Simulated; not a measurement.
# Zn(0001) slab, 4 layers: phonon inputs changed

Wanted: the effect of changed and faulty phonon settings on Zn(0001) slab, 4 layers.

Program: an electronic-structure code. Level of theory: DFT LDA, scalar-relativistic, plane waves, PAW; PAW set soft_1. Results are calculated unless marked as measured.

## (1) Set-up

The cell holds 4 atoms: 4 Zn. Its edges and angles: a = 2.538 Å, b = 2.538 Å, c = 38.650 Å, α = 90.0°, β = 90.0°, γ = 120.0°. It derives from Zn. Vacuum lies along c.

## (2) Linear response at the zone centre

The cell comes from relaxations at this level that are not shown. The zone centre comes first: it holds the modes that light can see, as far as symmetry allows. No field response is asked, since the mesh shows no gap.

The input, input.yaml:

```yaml
crystal:
  lattice:
    - [2.5379448995, 0.0, 0.0]
    - [-1.2689724498, 2.1979247564, 0.0]
    - [0.0, 0.0, 38.6500371]
  atoms:
    - { symbol: Zn, position: [0.3333333333, 0.6666666667, 0.1725189696] }
    - { symbol: Zn, position: [0.6666666667, 0.3333333333, 0.2341586604] }
    - { symbol: Zn, position: [0.3333333333, 0.6666666667, 0.2943013757] }
    - { symbol: Zn, position: [0.6666666667, 0.3333333333, 0.3559410665] }
  periodic: [true, true, false]
kpoints:
  mp_grid: { grid: [18, 18, 1] }
hamiltonian:
  xc: lda
  pseudopotentials: { kind: paw, paw: { folder: soft_1 }, xc_functional: pbe }
scf:
  occupations: { method: methfessel_paxton, width: 0.2 }
output:
  eigenvalues: true
phonons:
  method: dfpt
```

Command:

```sh
$ dft run input.yaml --threads 8 --pin off --max-ram 16384MiB --backend cpu --events-out ev --progress --plain --runs-dir out
```

Numbers of over 12 decimals in the logs are rounded to 6 here.

Output:

```text
Warning: crystal.symmetry: narrowed to the stabiliser of the run's FFT grids — unitary ops 12 → 6. A phonons.method: dfpt run fills in the rows of the dynamical matrix that it does not solve by its symmetry operations, which is exact only for operations that map its FFT grids onto themselves: filled in by any other, the frequencies could depend on the order in which like atoms are typed, or, by more than the grids' own error, on where the crystal sits among the grids' points. Excluded: 6 operations. The run can therefore solve more perturbations, solve them on more k-points, or both, and cost more. [rest of the remark cut]
Engine: dft, aarch64-unknown-linux-gnu
Pseudopotentials: kind: paw
Pseudopotential: Zn, paw, valence charge 12, recommended cutoff 420 eV (normal), soft_1/Zn.paw
Functional definition: SPW92
  exchange = slater_x
  correlation = pw_c
Crystal: 4 atoms, lattice volume = 215.598 Å³
Basis set: ecut = 420 eV, 4287 PW (Γ), exchange–correlation on 36×36×540 points (8 copies of the dense FFT grid, shifted against one another)
Bands: 29, of which v1, the nominal top of the filled ones, is band 24 counted from 1 (23 counted from 0)
Symmetry: 12 space group operations
k-points: 91 of 324 (irreducible under 2 space group operations, time reversal used)
Non-local potential: Zn, projectors of the file, l = 0: 2, l = 1: 2, l = 2: 3, l = 3: 1
PAW form: soft (Blöchl's): semilocal exchange-correlation on the pseudo side does not see the compensation charge
PAW frozen core: Zn, regenerated for the run's functional, and the local potential with it (the file was generated under x = pbe(κ = 0.804, μ = 0.219515), c = pbe(β = 0.066725))
PAW one-centre angular grid: Zn, 590 points (default); XC on 64 Gauss nodes
Initial density: superposition of atomic densities (neutral atoms: chi_scale 0, normalization atom)
Initial wavefunctions: pseudopotential atomic-orbital guess
Functional: x = slater, c = lda
SCF iter   1: F=—  HF=-12985.364708 eV  |F-HF|=—  |Δ(HF+E_count)|=         —  Δρ=3.72e-2  dr2=2.13e0  ethr=3.10e-3  ⟨swp⟩=17.0  Hψ=26024  notcnv=0
preconditioner: auto → LDOS  [insulator: Δε(μ)=0.143 eV  Ē_g=10.247 eV  σ=0.200 eV  W_gap=0.56  n_scr=26 (ndim 8)  ℏωp=17.5 eV  f_vac=0.713  D(μ)=0.76/eV (n_scr^D=8)  ε∞_Penn≈3.9  β→1.0]
SCF iter   2: F=—  HF=-12987.044072 eV  |F-HF|=—  |Δ(HF+E_count)|=    1.68e0  S|Δr|=    0.00e0  Δρ=7.01e-2  dr2=5.19e0  ethr=3.10e-3  ⟨swp⟩=3.8  Hψ=8950  notcnv=0  defer=60  recentre
SCF iter   3: F=—  HF=-12984.735582 eV  |F-HF|=—  |Δ(HF+E_count)|=    2.31e0  S|Δr|=    0.00e0  Δρ=6.15e-3  dr2=7.02e-2  ethr=3.10e-3  ⟨swp⟩=3.5  Hψ=7665  notcnv=0  defer=55
SCF iter   4: F=—  HF=-12984.710026 eV  |F-HF|=—  |Δ(HF+E_count)|=   2.56e-2  S|Δr|=    0.00e0  Δρ=1.53e-3  dr2=3.99e-3  ethr=1.46e-4  ⟨swp⟩=3.5  Hψ=7566  notcnv=0  defer=55
SCF iter   5: F=—  HF=-12984.710767 eV  |F-HF|=—  |Δ(HF+E_count)|=   7.40e-4  S|Δr|=    0.00e0  Δρ=6.47e-4  dr2=3.43e-3  ethr=8.30e-6  ⟨swp⟩=3.1  Hψ=5497  notcnv=0  defer=55
SCF iter   6: F=—  HF=-12984.710251 eV  |F-HF|=—  |Δ(HF+E_count)|=   5.16e-4  S|Δr|=    0.00e0  Δρ=2.11e-4  dr2=5.70e-5  ethr=7.15e-6  ⟨swp⟩=3.3  Hψ=5270  notcnv=0  defer=55
SCF iter   7: F=—  HF=-12984.710226 eV  |F-HF|=—  |Δ(HF+E_count)|=   2.47e-5  S|Δr|=    0.00e0  Δρ=5.54e-5  dr2=4.05e-6  ethr=1.19e-7  ⟨swp⟩=3.1  Hψ=6787  notcnv=0  defer=55
SCF iter   8: F=—  HF=-12984.710209 eV  |F-HF|=—  |Δ(HF+E_count)|=   1.74e-5  S|Δr|=    0.00e0  Δρ=7.25e-6  dr2=7.35e-8  ethr=8.45e-9  ⟨swp⟩=2.9  Hψ=6480  notcnv=0  defer=55
SCF iter   9: F=—  HF=-12984.710209 eV  |F-HF|=—  |Δ(HF+E_count)|=   2.87e-7  S|Δr|=    0.00e0  Δρ=1.97e-6  dr2=1.66e-8  ethr=1.53e-10  ⟨swp⟩=3.5  Hψ=7390  notcnv=0  defer=55
SCF iter  10: F=—  HF=-12984.710209 eV  |F-HF|=—  |Δ(HF+E_count)|=   6.58e-8  S|Δr|=    0.00e0  Δρ=7.04e-7  dr2=7.15e-10  ethr=3.45e-11  ⟨swp⟩=3.0  Hψ=5879  notcnv=0  defer=55
SCF iter  11: F=—  HF=-12984.710209 eV  |F-HF|=—  |Δ(HF+E_count)|=   1.85e-8  S|Δr|=    0.00e0  Δρ=2.24e-7  dr2=5.42e-11  ethr=1.49e-12  ⟨swp⟩=3.1  Hψ=6824  notcnv=0  defer=55
SCF iter  12: F=-12984.710209 eV  HF=-12984.710209 eV  |F-HF|=1.76e-10  |Δ(HF+E_count)|=   2.86e-9  S|Δr|=    0.00e0  Δρ=3.13e-8  dr2=1.13e-12  ethr=1.00e-12  ⟨swp⟩=18.4  Hψ=25857  notcnv=0
SCF 1 converged in 12 iterations: F = -12984.710209 eV  dr2 = 1.13e-12
  greatest PAW one-centre occupation: 0.982 electrons in one spin orbital (limit 2), on the Zn atom at site 3 (counted from 0), in its partial waves of l = 2
DFPT response loops at Γ: preconditioner auto → none (partly filled bands, converged f_vac=0.715); β = 0.50; Broyden in place of MSR1
SCF converged after 12 iterations
Stability not checked: this state was not tested for a lower state beside it, because cold or Methfessel-Paxton smearing, or corrected tetrahedra, fill the levels in a way that the test cannot read (fill_not_monotonic; see scf.lower_state_search)
Free energy (F): -12984.710209 eV
Harris-Foulkes:  -12984.710209 eV  (|F-HF|=1.76e-10)
Internal energy: -12984.710679 eV  (E = F + TS)
E sigma→0 (E₀):  -12984.710327 eV
Entropy (-TS):   0.000469 eV (0.117 meV/atom)
Fermi energy:    -4.476353 eV
--- Per-component energies (eV) ---
  E_band       = -556.098428
  E_kinetic    = 598.277164
  E_local      = -253063.783198  (includes V_loc(G=0)·N_el)
  E_nonlocal   = 3273.330215
  E_hartree    = 125261.404322
  E_xc         = -315.237913
  E_vxc        = -211.890646  (∫ρ·V_xc dr)
  E_paw        = -7291.529844  (= ΣΔE_a)
  E_vpaw       = -1674.839743  (= ΣTr[D̂ρ^β])
  E_aug_tail   = -0.000962  (compensation charges beyond the density's cutoff)
  E_ewald      = 118546.600964
  E_core_change = 6.228574  (= ΣΔE_core)
  E_smearing   = 0.000469  (= −TS)
  E_closure    = 0.000000  (closes the sum)
  Σ components = -12984.710209   (vs F -12984.710209, Δ=0.00e0)
--- Band table (eV; the first three rows and the last of 91) ---
  k-point 0: bands = [... 20 lower, -11.4682, -11.4665, -11.4665, -9.2259, -7.2608, -3.7522, -1.2105 (-1.2106°), -0.2028, ... 1 higher]
  k-point 1: bands = [... 20 lower, -11.4721, -11.4699, -11.3505, -9.1491, -7.1180, -3.6576, -1.1192 (-1.1193°), -0.1063, ... 1 higher]
  k-point 2: bands = [... 20 lower, -11.4836, -11.4796, -11.0767, -8.9241, -6.7071, -3.3738, -0.8455 (-0.8456°), 0.1827, ... 1 higher]
  k-point 90: bands = [... 20 lower, -8.4866, -7.4545, -5.9838, -4.0528, -1.2363, -0.6121, -0.1718, 0.3744, ... 1 higher]
  ° read free of the cell's end (the report's vacuum.weakly_bound_levels)
--- Phonons (Γ-DFPT): 8 representative perturbations + reference, on 91 of 324 k-points (Σ response iterations 37) ---
  ASR residual: 4.934e-5 → 0.000e0 eV/Å²; symmetrization residual: 6.947e-5 eV/Å²
  The last average, over the group as it would stand without the narrowing to the FFT grids, took up to 1.174e-5 eV/Å² of the zone centre's force constants
  ASR residual per site (eV/Å²): 4.93e-5 1.93e-5 6.44e-6 4.53e-5
  Γ frequencies (cm⁻¹): 0.00 0.00 0.00 39.15 39.15 62.39 62.39 76.44 79.12 79.12 115.74 159.01
  non-analytic LO–TO correction: not included (Born effective charges unavailable; polar crystals: no LO–TO splitting at Γ)
```

Elapsed: 81 s, on 8 threads of Arm Neoverse V2, shared host; peak memory 2.2 GiB; 9.9 min of CPU time.

Reading the cycles: dr2 is the Hartree energy of the density residual (eV), the measure of convergence; HF is the Harris–Foulkes estimate of the energy, which meets the free energy F at convergence.

Numbers from this step:

```yaml
gap_on_the_k_mesh: 0 eV
sum_rule_residual_before_enforcement: 4.93e-5 eV/Å²
point_group: -3m
area_per_atom: 1.395 Å²
highest_optical_mode_at_the_zone_centre_no_lo_to_term: 159.0 cm⁻¹
lowest_optical_zone_centre_mode: 39.15 cm⁻¹
```

Patterns of degenerate modes are one choice out of their space. Modes at Γ:

| mode | frequency (cm⁻¹) | symmetry |
| --- | --- | --- |
| 1 | 0.0 | acoustic |
| 2 | 0.0 | acoustic |
| 3 | 0.0 | acoustic |
| 4 | 39.1 | Eg |
| 5 | 39.1 | Eg |
| 6 | 62.4 | Eu |
| 7 | 62.4 | Eu |
| 8 | 76.4 | A1g |
| 9 | 79.1 | Eg |
| 10 | 79.1 | Eg |
| 11 | 115.7 | A2u |
| 12 | 159.0 | A1g |

Displacements in mode 4 (39.1 cm⁻¹), the largest set to 1:
```
Zn1 -0.08  1.00  0.00
Zn2 -0.03  0.36  0.00
Zn3  0.03 -0.36  0.00
Zn4  0.08 -1.00  0.00
```

Displacements in mode 11 (115.7 cm⁻¹), the largest set to 1:
```
Zn1  0.00  0.00  1.00
Zn2  0.00  0.00 -1.00
Zn3  0.00  0.00 -1.00
Zn4  0.00  0.00  1.00
```

Before it was imposed, the acoustic sum rule was missed by 4.9e-5 eV/Å². Small misses are needed for a sound result but don't prove that mesh and cutoff are converged. The lowest optical mode is real, 39.1 cm⁻¹.

## (3) Phonons on a q mesh

Stability and thermal properties need the whole zone. Linear response on a 6×6×1 q mesh gives force constants as far as a supercell of that size would.

input.yaml, as its differences from that of step 2:

```diff
@@ -22 +22,10 @@
   method: dfpt
+  qmesh: [6, 6, 1]
+  temperatures: { t_max: 1000, t_step: 50 }
+  qpath:
+    path:
+      - [0.0, 0.0, 0.0]
+      - [0.5, 0.0, 0.0]
+      - [0.33333333, 0.33333333, 0.0]
+      - [0.0, 0.0, 0.0]
+    npoints: 10
```

Output:

```text
[...]
Crystal: 4 atoms, lattice volume = 215.598 Å³
Basis set: ecut = 420 eV, 4287 PW (Γ), exchange–correlation on 36×36×540 points (8 copies of the dense FFT grid, shifted against one another)
Bands: 29, of which v1, the nominal top of the filled ones, is band 24 counted from 1 (23 counted from 0)
Symmetry: 12 space group operations
k-points: 37 of 324 (irreducible under 6 space group operations, time reversal used)
[...]
SCF iter   1: F=—  HF=-12985.364882 eV  |F-HF|=—  |Δ(HF+E_count)|=         —  Δρ=3.71e-2  dr2=2.13e0  ethr=3.10e-3  ⟨swp⟩=16.7  Hψ=10479  notcnv=0
[...]
SCF iter  12: F=-12984.710209 eV  HF=-12984.710209 eV  |F-HF|=1.15e-10  |Δ(HF+E_count)|=   2.44e-9  S|Δr|=    0.00e0  Δρ=2.91e-8  dr2=2.00e-12  ethr=1.00e-12  ⟨swp⟩=17.9  Hψ=10176  notcnv=0
SCF 1 converged in 12 iterations: F = -12984.710209 eV  dr2 = 2.00e-12
[...]
phonons: the bands overlap, so this run is a metal and interpolates without the dipole-dipole term. If the crystal is really an insulator or semiconductor, its LO-TO splitting is missing
NSCF: frozen V_eff on 37 k-points
[...]
DFPT response loops at q = (0, 0, 0) (fractional): preconditioner auto → none (partly filled bands, converged f_vac=0.715); β = 0.50; Broyden in place of MSR1
[...]
SCF converged after 12 iterations
[...]
Free energy (F): -12984.710209 eV
[...]
Internal energy: -12984.710679 eV  (E = F + TS)
E sigma→0 (E₀):  -12984.710327 eV
Entropy (-TS):   0.000469 eV (0.117 meV/atom)
Fermi energy:    -4.476353 eV
[...]
--- Band table (eV; the first three rows and the last of 37) ---
  k-point 0: bands = [... 20 lower, -11.4682, -11.4665, -11.4665, -9.2259, -7.2608, -3.7522, -1.2105 (-1.2106°), -0.2028, ... 1 higher]
  k-point 1: bands = [... 20 lower, -11.4721, -11.4699, -11.3505, -9.1491, -7.1180, -3.6576, -1.1192 (-1.1193°), -0.1064, ... 1 higher]
  k-point 2: bands = [... 20 lower, -11.4836, -11.4796, -11.0767, -8.9241, -6.7071, -3.3738, -0.8455 (-0.8456°), 0.1827, ... 1 higher]
  k-point 36: bands = [... 20 lower, -3.9411, -3.9411, -3.8671, -2.9039, -2.9039, -2.6897, -1.2545, -0.8394, ... 1 higher]
  ° read free of the cell's end (the report's vacuum.weakly_bound_levels)
--- Phonons (Γ-DFPT): 8 representative perturbations + reference (Σ response iterations 37) ---
  ASR residual: 4.022e-5 → 0.000e0 eV/Å²; symmetrization residual: 1.032e-5 eV/Å²
[...]
ASR residual per site (eV/Å²): 3.06e-5 3.13e-5 1.90e-5 4.02e-5
[...]
--- Phonons (arbitrary-q DFPT): 7 irreducible q on the 6×6×1 mesh ---
  q = [0.0000, 0.0000, 0.0000] (star 1, of the zone-centre solve; hermiticity 5.72e-6, symmetrization 3.56e-11, taken by the last average 4.35e-6): -0.00 -0.00 -0.00 39.16 39.16 62.39 62.39 76.44 79.12 79.12 115.74 159.01
  q = [0.0000, 0.1667, 0.0000] (star 6, 12 solved perturbations on 171 of 324 k-point pairs; hermiticity 2.58e-6, symmetrization 2.08e-9, taken by the last average 3.54e-6): 47.81 64.96 72.76 76.16 83.46 94.19 96.57 122.66 129.20 133.92 147.83 157.18
[...]
q = [0.1667, 0.1667, 0.0000] (star 6, 8 solved perturbations in 1980 linear systems a pass and spin channel, the states on 324 of 324 k-point pairs; hermiticity 3.36e-6, symmetrization 7.89e-10, taken by the last average 1.83e-6): 59.09 77.49 93.58 106.33 110.68 117.62 123.91 127.65 191.75 194.95 197.72 198.03
[...]
sum rule: each row above includes the acoustic sum rule's correction from the zone centre's row sums; it moved no ω² by more than (0.41 cm⁻¹)²
  mesh force constants: q→R imaginary residual 4.02e-19; ASR residual 4.022e-5 → 0.000e0 eV/Å²; symmetrization residual 7.105e-15 eV/Å²
  interpolated dispersion: 31 rows × 12 modes
  density of states and harmonic sums: on the 30×30×1 q-mesh, interpolated from the force constants of a 6×6×1 supercell (no non-analytic term)
  largest difference from the sums on the solved wave vectors: F 2.34e-2 eV, S 3.02e-5 and C_V 6.89e-6 eV/K
  zero-point energy: 0.103230 eV/cell   skipped modes (ω ≤ 0): 3   left out of the sums: 2.78e-4 of the cell's modes: C_V's classical limit lies that fraction below 3 k_B per atom; for a crystal, a wire or a layer, F and S can be off by more, and a phonons.interpolated_qmesh denser along its periods is the remedy for the sampling
```

Wall time 20 min (8 threads); peak memory 4.7 GiB.

This step gave:

```yaml
sum_rule_residual_before_enforcement: 4.02e-5 eV/Å²
lowest_frequency_on_the_path: 0 cm⁻¹
highest_frequency_on_the_path_or_at_a_solved_wavevector: 248.9 cm⁻¹
mean_frequency: 138.8 cm⁻¹
lowest_optical_zone_centre_mode: 39.16 cm⁻¹
lowest_mode_on_the_q_mesh_acoustic_modes_at_gamma_apart: 39.16 cm⁻¹
zero_point_energy_per_atom: 25.81 meV
heat_capacity_at_300_k: 23.90 J/(mol atoms K)
vibrational_entropy_at_300_k: 37.93 J/(mol atoms K)
```

Frequencies (cm⁻¹) solved at each irreducible wavevector; negative means imaginary. Frequencies by wavevector, by row:

| q in reciprocal lattice units | star | mode 1 | mode 2 | mode 3 | mode 4 | mode 10 | mode 11 | mode 12 |
| --- | --- | --- | --- | --- | --- | --- | --- | --- |
| 0 0 0 | 1 | 0 | 0 | 0 | 39.2 | 79.1 | 115.7 | 159 |
| 0 0.1667 0 | 6 | 47.8 | 65 | 72.8 | 76.2 | 133.9 | 147.8 | 157.2 |
| 0 0.3333 0 | 6 | 66.2 | 75 | 88.9 | 119.3 | 212.4 | 216.2 | 220.4 |
| 0 -0.5 0 | 3 | 80.4 | 80.6 | 88.8 | 101.3 | 240.9 | 247.3 | 248.9 |
| 0.1667 0.1667 0 | 6 | 59.1 | 77.5 | 93.6 | 106.3 | 194.9 | 197.7 | 198 |
| 0.1667 0.3333 0 | 12 | 76.9 | 80.7 | 89.7 | 101.5 | 225.3 | 230.4 | 234.4 |
| 0.3333 0.3333 0 | 2 | 83.7 | 83.7 | 88.6 | 88.6 | 203.5 | 203.5 | 211.8 |

Symmetry leaves 7 wavevectors to solve. The lowest mode among them, the acoustic zeros apart, lies at Γ and is real, 39.2 cm⁻¹.

## (4) Test: SCF threshold 1e-05 eV

The change under test: SCF threshold 1e-05 eV. Left out, the threshold of a response run is 1e-10 eV or tighter, since second derivatives need a tighter ground state than energies do; the typed value is looser. Against the base run the input also has a 2×2×1 q mesh and a cap on SCF iterations.

input.yaml, as its differences from that of step 3:

```diff
@@ -18,2 +18,4 @@
   occupations: { method: methfessel_paxton, width: 0.2 }
+  max_iter: 90
+  convergence: { dr2_threshold: 1.0e-05 }
 output:
@@ -22,3 +24,3 @@
   method: dfpt
-  qmesh: [6, 6, 1]
+  qmesh: [2, 2, 1]
   temperatures: { t_max: 1000, t_step: 50 }
```

Output:

```text
[...]
Crystal: 4 atoms, lattice volume = 215.598 Å³
Basis set: ecut = 420 eV, 4287 PW (Γ), exchange–correlation on 36×36×540 points (8 copies of the dense FFT grid, shifted against one another)
Bands: 29, of which v1, the nominal top of the filled ones, is band 24 counted from 1 (23 counted from 0)
Symmetry: 12 space group operations
k-points: 37 of 324 (irreducible under 6 space group operations, time reversal used)
[...]
SCF iter   1: F=—  HF=-12985.364882 eV  |F-HF|=—  |Δ(HF+E_count)|=         —  Δρ=3.71e-2  dr2=2.13e0  ethr=3.10e-3  ⟨swp⟩=16.7  Hψ=10479  notcnv=0
[...]
SCF iter   8: F=-12984.710209 eV  HF=-12984.710209 eV  |F-HF|=2.86e-7  |Δ(HF+E_count)|=   2.90e-7  S|Δr|=    0.00e0  Δρ=5.62e-6  dr2=5.41e-8  ethr=8.28e-9  ⟨swp⟩=15.8  Hψ=13803  notcnv=0
SCF 1 converged in 8 iterations: F = -12984.710209 eV  dr2 = 5.41e-8
[...]
SCF converged after 8 iterations
[...]
an eigenvalue changed by more than its tolerance at an iteration that met the thresholds in force, so the SCF went on 1 time: the last check found none over its tolerance
Free energy (F): -12984.710209 eV
[...]
Internal energy: -12984.710680 eV  (E = F + TS)
E sigma→0 (E₀):  -12984.710327 eV
Entropy (-TS):   0.000470 eV (0.118 meV/atom)
Fermi energy:    -4.475967 eV
[...]
--- Band table (eV; the first three rows and the last of 37) ---
  k-point 0: bands = [... 20 lower, -11.4677, -11.4660, -11.4660, -9.2256, -7.2605, -3.7519, -1.2100 (-1.2101°), -0.2021, ... 1 higher]
  k-point 1: bands = [... 20 lower, -11.4717, -11.4694, -11.3502, -9.1487, -7.1177, -3.6573, -1.1187 (-1.1188°), -0.1056, ... 1 higher]
  k-point 2: bands = [... 20 lower, -11.4831, -11.4792, -11.0764, -8.9237, -6.7068, -3.3734, -0.8449 (-0.8450°), 0.1834, ... 1 higher]
  k-point 36: bands = [... 20 lower, -3.9407, -3.9407, -3.8668, -2.9035, -2.9035, -2.6893, -1.2541, -0.8391, ... 1 higher]
  ° read free of the cell's end (the report's vacuum.weakly_bound_levels)
[...]
ASR residual: 8.113e-3 → 0.000e0 eV/Å²; symmetrization residual: 3.597e-8 eV/Å²
[...]
ASR residual per site (eV/Å²): 3.46e-3 8.11e-3 8.11e-3 3.46e-3
[...]
--- Phonons (arbitrary-q DFPT): 2 irreducible q on the 2×2×1 mesh ---
[...]
interpolated dispersion: 31 rows × 12 modes
[...]
```

It took 2.6 min on 8 threads; peak memory 1.9 GiB.

Numbers from this step:

```
sum-rule residual before enforcement : 0.008113 eV/Å²
mean frequency                       : 140.3 cm⁻¹
```

Frequencies (cm⁻¹) solved at each irreducible wavevector; negative means imaginary. Frequencies by wavevector, by row:

| q in reciprocal lattice units | star | mode 1 | mode 2 | mode 3 | mode 4 | mode 10 | mode 11 | mode 12 |
| --- | --- | --- | --- | --- | --- | --- | --- | --- |
| 0 0 0 | 1 | 0 | 0 | 0 | 39.2 | 79.1 | 115.7 | 159 |
| 0 -0.5 0 | 3 | 80.4 | 80.6 | 88.8 | 101.3 | 240.9 | 247.3 | 248.9 |

(Part 1 of 2 ends here.)

[Logs are printed without paths, hosts, clocks, repeated set-up lines and the standing remarks that a program may print on its own settings, such as how far it seeks lower states.]

[Hosts, paths, dates, database ids (printed as entryN), source tags and the programs' standing remarks are cut or masked in the printed files.]
